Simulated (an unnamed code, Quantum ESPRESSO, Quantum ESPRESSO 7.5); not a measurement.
## Conductance against width: vacuum gaps between two Ag(111) faces

Wanted: T at the Fermi level along a series, and its decay constant, for vacuum gaps between two Ag(111) faces.

Program: Quantum ESPRESSO 7.5. Level of theory: plane-wave DFT, PBE, GBRV ultrasoft pseudopotentials (cross-check by the unnamed code with PAW datasets). Results are calculated unless marked as measured.

## 1. Set-up

The cell holds 18 atoms: 18 Ag. Its edges and angles: a = 2.934 Å, b = 2.934 Å, c = 44.232 Å, α = 90.0°, β = 90.0°, γ = 60.0°. It derives from Ag. Regions: left lead, 9 atoms (9 Ag); right lead, 9 atoms (9 Ag). The structure is stacked along c, and the current runs across the ab planes.

## 2. Ground state, 3.5 Å

One periodic cell holds a stretch of lead, the junction and more lead; the atoms stay as built.

File j0.scf.in:

```
&control
  prefix = 'j0.scf'
  outdir = './out'
  pseudo_dir = './pseudo'
  calculation = 'scf'
  tprnfor = .true.
/
&system
  ibrav = 0
  nat = 18
  ntyp = 1
  ecutwfc = 40
  ecutrho = 200
  occupations = 'smearing'
  smearing = 'mv'
  degauss = 0.01
/
&electrons
  conv_thr = 1e-07
  mixing_beta = 0.25
  electron_maxstep = 120
  mixing_mode = 'local-TF'
/
ATOMIC_SPECIES
  Ag  107.8682  ag_pbe_v1.4.uspp.F.UPF
CELL_PARAMETERS angstrom
  2.93449314192417 0.00000000000000 0.00000000000000
  1.46724657096209 2.54134560813755 0.00000000000000
  0.00000000000000 0.00000000000000 44.23206149132810
ATOMIC_POSITIONS crystal
  Ag  0.000000000000 0.000000000000 0.000000000000
  Ag  0.333333333000 0.333333333000 0.054168933944
  Ag  0.666666667000 0.666666667000 0.108337867888
  Ag  0.000000000000 0.000000000000 0.162506801832
  Ag  0.333333333000 0.333333333000 0.216675735777
  Ag  0.666666667000 0.666666667000 0.270844669721
  Ag  0.000000000000 0.000000000000 0.325013603665
  Ag  0.333333333000 0.333333333000 0.379182537609
  Ag  0.666666667000 0.666666667000 0.433351471553
  Ag  0.000000000000 0.000000000000 0.512479594503
  Ag  0.333333333000 0.333333333000 0.566648528447
  Ag  0.666666667000 0.666666667000 0.620817462391
  Ag  0.000000000000 0.000000000000 0.674986396335
  Ag  0.333333333000 0.333333333000 0.729155330279
  Ag  0.666666667000 0.666666667000 0.783324264223
  Ag  0.000000000000 0.000000000000 0.837493198168
  Ag  0.333333333000 0.333333333000 0.891662132112
  Ag  0.666666667000 0.666666667000 0.945831066056
K_POINTS automatic
  9 9 1 0 0 0
```

Started as:

```sh
OMP_NUM_THREADS=1 mpirun -n 4 pw.x -nk 4 -in j0.scf.in > j0.scf.out
```

Output:

```text
Program PWSCF v.7.5 starts
[citation notice left out]

     Parallel version (MPI & OpenMP), running on       4 processor cores
     Number of MPI processes:                 4
     Threads/MPI process:                     1

     MPI processes distributed on     1 nodes
[...]
Current dimensions of program PWSCF are:
     Max number of different atomic species (ntypx) = 10
     Max number of k-points (npk) =  40000
     Max angular momentum in pseudopotentials (lmaxx) =  4
     Message from routine setup:
     using ibrav=0 with symmetry is DISCOURAGED, use correct ibrav instead

     K-points division:     npool     =       4
     Subspace diagonalization in iterative solution of the eigenvalue problem:
     a serial algorithm will be used

     G-vector sticks info
     --------------------
     sticks:   dense  smooth     PW     G-vecs:    dense   smooth      PW
     Sum         421     349    109               106457    76177   13485

     Using Slab Decomposition

     bravais-lattice index     =            0
     lattice parameter (alat)  =       5.5454  a.u.
     unit-cell volume          =    2226.0279 (a.u.)^3
     number of atoms/cell      =           18
     number of atomic types    =            1
     number of electrons       =       342.00
     number of Kohn-Sham states=          205
     kinetic-energy cutoff     =      40.0000  Ry
     charge density cutoff     =     200.0000  Ry
     scf convergence threshold =      1.0E-07
     mixing beta               =       0.2500
     number of iterations used =            8  local-TF  mixing
     Exchange-correlation=  SLA  PW   PBX  PBC
                           (   1   4   3   4   0   0   0)

     celldm(1)=   5.545388  celldm(2)=   0.000000  celldm(3)=   0.000000
     celldm(4)=   0.000000  celldm(5)=   0.000000  celldm(6)=   0.000000

     crystal axes: (cart. coord. in units of alat)
               a(1) = (   1.000000   0.000000   0.000000 )
               a(2) = (   0.500000   0.866025   0.000000 )
               a(3) = (   0.000000   0.000000  15.073152 )

     reciprocal axes: (cart. coord. in units 2 pi/alat)
               b(1) = (  1.000000 -0.577350  0.000000 )
               b(2) = (  0.000000  1.154701  0.000000 )
               b(3) = (  0.000000  0.000000  0.066343 )

     PseudoPot. # 1 for Ag read from file:
     ./pseudo/ag_pbe_v1.4.uspp.F.UPF
     Pseudo is Ultrasoft + core correction, Zval = 19.0
     Generated by new atomic code, or converted to UPF format
     Using radial grid of  887 points,  6 beta functions with:
                l(1) =   0
                l(2) =   0
                l(3) =   1
                l(4) =   1
                l(5) =   2
                l(6) =   2
     Q(r) pseudized with  6 coefficients,  rinner =    1.300   1.300   1.300
                                                       1.300   1.300

     atomic species   valence    mass     pseudopotential
     Ag               19.00   107.86820     Ag( 1.00)

      6 Sym. Ops. (no inversion) found

   Cartesian axes

     site n.     atom                  positions (alat units)
         1        Ag     tau(   1) = (   0.0000000   0.0000000   0.0000000  )
         2        Ag     tau(   2) = (   0.5000000   0.2886751   0.8164966  )
         3        Ag     tau(   3) = (   1.0000000   0.5773503   1.6329932  )
         4        Ag     tau(   4) = (   0.0000000   0.0000000   2.4494897  )
         5        Ag     tau(   5) = (   0.5000000   0.2886751   3.2659863  )
         6        Ag     tau(   6) = (   1.0000000   0.5773503   4.0824829  )
         7        Ag     tau(   7) = (   0.0000000   0.0000000   4.8989795  )
         8        Ag     tau(   8) = (   0.5000000   0.2886751   5.7154761  )
         9        Ag     tau(   9) = (   1.0000000   0.5773503   6.5319726  )
        10        Ag     tau(  10) = (   0.0000000   0.0000000   7.7246829  )
        11        Ag     tau(  11) = (   0.5000000   0.2886751   8.5411795  )
        12        Ag     tau(  12) = (   1.0000000   0.5773503   9.3576760  )
        13        Ag     tau(  13) = (   0.0000000   0.0000000  10.1741726  )
        14        Ag     tau(  14) = (   0.5000000   0.2886751  10.9906692  )
        15        Ag     tau(  15) = (   1.0000000   0.5773503  11.8071658  )
        16        Ag     tau(  16) = (   0.0000000   0.0000000  12.6236624  )
        17        Ag     tau(  17) = (   0.5000000   0.2886751  13.4401589  )
        18        Ag     tau(  18) = (   1.0000000   0.5773503  14.2566555  )

     number of k points=    12  Marzari-Vanderbilt smearing, width (Ry)=  0.0100
                       cart. coord. in units 2pi/alat
        k(    1) = (   0.0000000   0.0000000   0.0000000), wk =   0.0246914
        k(    2) = (   0.0000000   0.1283001   0.0000000), wk =   0.1481481
        k(    3) = (   0.0000000   0.2566001   0.0000000), wk =   0.1481481
        k(    4) = (   0.0000000   0.3849002   0.0000000), wk =   0.1481481
        k(    5) = (   0.0000000   0.5132002   0.0000000), wk =   0.1481481
        k(    6) = (   0.1111111   0.1924501   0.0000000), wk =   0.1481481
        k(    7) = (   0.1111111   0.3207501   0.0000000), wk =   0.2962963
        k(    8) = (   0.1111111   0.4490502   0.0000000), wk =   0.2962963
        k(    9) = (   0.1111111  -0.5773503   0.0000000), wk =   0.1481481
        k(   10) = (   0.2222222   0.3849002   0.0000000), wk =   0.1481481
        k(   11) = (   0.2222222  -0.6415003   0.0000000), wk =   0.2962963
        k(   12) = (   0.3333333  -0.5773503   0.0000000), wk =   0.0493827

     Dense  grid:   106457 G-vectors     FFT dimensions: (  25,  25, 384)

     Smooth grid:    76177 G-vectors     FFT dimensions: (  24,  24, 360)

     Estimated max dynamical RAM per process >     414.85 MB

     Estimated total dynamical RAM >       1.54 GB

     Initial potential from superposition of free atoms

     starting charge     332.9991, renormalised to     342.0000
     Starting wfcs are  234 randomized atomic wfcs

     total cpu time spent up to now is        9.0 secs

     per-process dynamical memory:   228.5 Mb

     Self-consistent Calculation

     iteration #  1     ecut=    40.00 Ry     beta= 0.25
     Davidson diagonalization with overlap
     ethr =  1.00E-02,  avg # of iterations =  3.6

     total cpu time spent up to now is       38.3 secs

     total energy              =   -5323.36631372 Ry
     estimated scf accuracy    <      22.20415036 Ry

     iteration #  2     ecut=    40.00 Ry     beta= 0.25
[...]
total energy              =   -5319.34452454 Ry
[...]
-39.5293 -39.5261 -39.5255 -39.5220 -39.5210 -39.5206 -39.5184 -39.5161
   -39.5160 -39.5135 -39.5113 -39.5091 -39.5071 -39.5046 -39.5038 -39.5034
   -39.5016 -39.5016 -39.4990 -39.4968 -39.4943 -39.4929 -39.4659 -39.4659
   -39.4513 -39.4511 -39.2617 -39.2615 -39.2055 -39.2053 -39.1960 -39.1952
     9.8129   9.8569   9.9231   9.9401   9.9600   9.9904  10.0127  10.0317
    10.0537  10.0793  10.0962  10.1013  10.1382  10.1541  10.1833  10.2007
    10.2244  10.2616  10.3144  10.3336  10.4075  10.4323  10.5435  10.5572
    10.5769  10.6955  10.8538  10.9402  10.9673  11.0333  11.1168  11.1958
    11.2577  11.2699  11.2832  11.2836  11.2999  11.3161  11.3304  11.3688
    11.4036  11.4252  11.4394  11.5051  11.5245  11.5768  11.6200  11.6960
    11.7313  11.7849  11.8262  11.8382  11.9553  11.9717  12.0072  12.0581
    12.1236  12.1533  12.1913  12.2408  12.2641  12.3083  12.3456  12.3673
    12.4226  12.4259  12.4281  12.4404  12.4631  12.4734  12.4921  12.4930
    12.5066  12.5087  12.5242  12.5459  12.5566  12.5904  12.6177  12.6344
    12.6384  12.6425  12.6775  12.7048  12.7523  12.7693  12.7994  12.8366
    12.8521  12.9130  12.9476  12.9626  12.9716  13.0768  13.1639  13.2962
    13.4775  13.7969  14.2801  14.6412  15.2341  15.7143  16.2893  16.9533
    17.4403  18.3284  18.6961  19.8285  20.0052  21.2252  21.5225  21.8880
    21.9822  22.1618  22.4572  22.8161  22.9723  23.0650  23.1902  23.5098
    23.7092  23.8590  24.2096  24.5318  24.7311  25.0431  25.4324  25.5244
    25.9768  26.2728  26.6262  27.0015  27.2911

          k = 0.0000 0.5132 0.0000 (  9480 PWs)   bands (ev):

   -76.0717 -76.0717 -76.0711 -76.0695 -76.0690 -76.0689 -76.0677 -76.0670
   -76.0640 -76.0640 -76.0634 -76.0634 -76.0604 -76.0604 -76.0029 -76.0029
   -75.7454 -75.7454 -39.6179 -39.6159 -39.6135 -39.6100 -39.6089 -39.6064
   -39.6050 -39.6024 -39.6018 -39.5993 -39.5980 -39.5960 -39.5944 -39.5937
   -39.5488 -39.5482 -39.5454 -39.5410 -39.5385 -39.5373 -39.5372 -39.5360
   -39.5324 -39.5320 -39.5296 -39.5286 -39.5284 -39.5268 -39.5253 -39.5243
   -39.5216 -39.5202 -39.5189 -39.5161 -39.5143 -39.5119 -39.5097 -39.5083
   -39.5065 -39.5064 -39.5059 -39.5030 -39.5000 -39.4983 -39.4672 -39.4672
   -39.4569 -39.4569 -39.2835 -39.2834 -39.2112 -39.2110 -39.1940 -39.1934
     9.7048   9.7207   9.7378   9.7634   9.7865   9.8233   9.8295   9.8500
     9.8578   9.9130   9.9151   9.9170   9.9889   9.9963  10.0046  10.0586
    10.0864  10.1012  10.1181  10.1423  10.1800  10.2302  10.3578  10.3807
    10.4110  10.5494  10.6910  10.8329  10.9104  10.9769  11.0453  11.0839
    11.1282  11.1543  11.1813  11.2020  11.2177  11.2260  11.2750  11.3545
    11.4471  11.5598  11.5659  11.6160  11.6816  11.7427  11.7544  11.8187
    11.9037  11.9190  11.9522  12.1031  12.1297  12.1960  12.2363  12.3033
    12.3548  12.3889  12.5040  12.5190  12.6133  12.6280  12.6816  12.7057
    12.7264  12.7719  12.8016  12.8039  12.8061  12.8111  12.8149  12.8177
    12.8265  12.8367  12.8466  12.8475  12.8628  12.8779  12.8922  12.9052
    12.9149  12.9287  12.9497  12.9535  12.9790  12.9837  13.0087  13.0220
    13.1687  13.1708  14.7975  14.8990  15.0446  15.1712  15.3141  15.4790
    15.6638  15.8253  16.0410  16.4605  16.6740  17.1530  17.4915  17.8581
    18.1262  18.3541  18.4256  18.5115  19.3437  19.4336  19.5492  19.8397
    19.8962  20.2858  20.7730  20.9083  21.5773  21.6948  22.0599  22.2950
    22.5167  22.6347  23.1014  23.4208  23.4674  23.6915  24.2295  24.4936
    24.5971  24.8544  25.5795  25.7841  25.9465

          k = 0.1111 0.1925 0.0000 (  9577 PWs)   bands (ev):

   -76.0800 -76.0798 -76.0795 -76.0770 -76.0751 -76.0743 -76.0729 -76.0711
   -76.0709 -76.0707 -76.0673 -76.0672 -76.0645 -76.0645 -76.0087 -76.0087
   -75.7513 -75.7512 -39.5967 -39.5932 -39.5890 -39.5813 -39.5745 -39.5674
   -39.5595 -39.5519 -39.5453 -39.5402 -39.5369 -39.5361 -39.5347 -39.5345
   -39.5310 -39.5294 -39.5279 -39.5265 -39.5237 -39.5213 -39.5193 -39.5169
   -39.5165 -39.5145 -39.5143 -39.5112 -39.5102 -39.5084 -39.5074 -39.5054
   -39.5041 -39.5028 -39.5023 -39.5001 -39.4975 -39.4974 -39.4960 -39.4951
   -39.4949 -39.4915 -39.4864 -39.4838 -39.4691 -39.4691 -39.4596 -39.4595
   -39.4415 -39.4415 -39.2179 -39.2178 -39.2001 -39.1990 -39.1956 -39.1955
     9.2859   9.3449   9.4340   9.5645   9.7003   9.8847  10.0416  10.2122
    10.2262  10.2403  10.2484  10.2780  10.3123  10.3414  10.3564  10.3814
    10.5421  10.5728  10.6822  10.7045  10.7687  10.7713  10.8306  10.8342
    10.8594  10.8595  10.8945  10.9023  10.9114  10.9474  10.9478  10.9541
    11.0021  11.0406  11.1221  11.1501  11.1994  11.2196  11.2790  11.3064
    11.3511  11.3801  11.4114  11.4144  11.4227  11.4270  11.4306  11.4478
    11.4480  11.4675  11.4694  11.4956  11.5051  11.5320  11.5464  11.5957
    11.5966  11.6494  11.6588  11.6858  11.7421  11.7506  11.7574  11.7720
    11.7989  11.8286  11.8404  11.8599  11.8716  11.9355  11.9481  11.9535
    11.9809  12.0074  12.0094  12.0522  12.0548  12.0754  12.1090  12.1961
    12.1993  12.2873  12.2910  12.3150  12.3159  12.3208  12.3642  12.4179
    12.4916  12.5227  12.5437  12.5902  12.6707  12.7266  12.7831  12.8126
    12.8256  12.9114  12.9896  13.4845  13.6247  14.3031  14.4798  15.3531
    15.5323  16.5895  16.7091  17.5710  18.6046  19.9499  20.3730  21.6636
    22.0205  23.5619  23.8684  25.5683  25.8370  27.6251  27.8541  27.9858
    27.9863  28.0539  28.0541  28.1736  28.1773  28.3239  28.3269  28.4830
    28.5032  28.6936  28.7425  28.9180  28.9274

[...]
the Fermi energy is    15.8204 ev

!    total energy              =   -5321.16454401 Ry
     estimated scf accuracy    <       0.00000003 Ry
     smearing contrib. (-TS)   =       0.00085887 Ry
     internal energy E=F+TS    =   -5321.16540288 Ry

     The total energy is F=E-TS. E is the sum of the following terms:
     one-electron contribution =   -2855.99991541 Ry
     hartree contribution      =    1585.84957300 Ry
     xc contribution           =    -521.43583036 Ry
     ewald contribution        =   -3529.57923011 Ry

     convergence has been achieved in  13 iterations

     Forces acting on atoms (cartesian axes, Ry/au):

     atom    1 type  1   force =     0.00000000    0.00000000   -0.00049494
     atom    2 type  1   force =     0.00000000    0.00000000    0.00071241
     atom    3 type  1   force =     0.00000000    0.00000000   -0.00070747
     atom    4 type  1   force =     0.00000000    0.00000000    0.00056300
     atom    5 type  1   force =     0.00000000    0.00000000   -0.00079568
     atom    6 type  1   force =     0.00000000    0.00000000    0.00071810
     atom    7 type  1   force =     0.00000000    0.00000000    0.00084146
     atom    8 type  1   force =     0.00000000    0.00000000    0.00209620
     atom    9 type  1   force =     0.00000000    0.00000000    0.01218267
     atom   10 type  1   force =     0.00000000    0.00000000   -0.01214518
     atom   11 type  1   force =     0.00000000    0.00000000   -0.00204608
     atom   12 type  1   force =     0.00000000    0.00000000   -0.00081718
     atom   13 type  1   force =     0.00000000    0.00000000   -0.00079354
     atom   14 type  1   force =     0.00000000    0.00000000    0.00073995
     atom   15 type  1   force =     0.00000000    0.00000000   -0.00056258
     atom   16 type  1   force =     0.00000000    0.00000000    0.00077319
     atom   17 type  1   force =     0.00000000    0.00000000   -0.00069906
     atom   18 type  1   force =     0.00000000    0.00000000    0.00043473

     Total force =     0.017646     Total SCF correction =     0.001242

[...]
=------------------------------------------------------------------------------=
   JOB DONE.
=------------------------------------------------------------------------------=
```

Elapsed: 5.5 min, on 4 MPI ranks of Arm Neoverse V1, shared host; peak memory 1.8 GiB.

Numbers from this step:

| Property | Result |
| --- | --- |
| free energy | -72398.1318 eV |
| Fermi energy | 15.82 eV |

The run needed 13 iterations to bring the estimated error under 1e-07 Ry; the largest force on any atom, held or free, is 0.31 eV/Å.

(Continued in part 2 of 4.)

[Logs are printed without paths, hosts, clocks, repeated set-up lines and the standing remarks that a program may print on its own settings, such as how far it seeks lower states.]

[Hosts, paths, dates, database ids (printed as entryN), source tags and the programs' standing remarks are cut or masked in the printed files.]

[Maps of the electrostatic potential energy from the unnamed code leave out the sawtooth potential of an applied field or a dipole correction, so their vacuum need not be flat; planar profiles and work functions include it.]
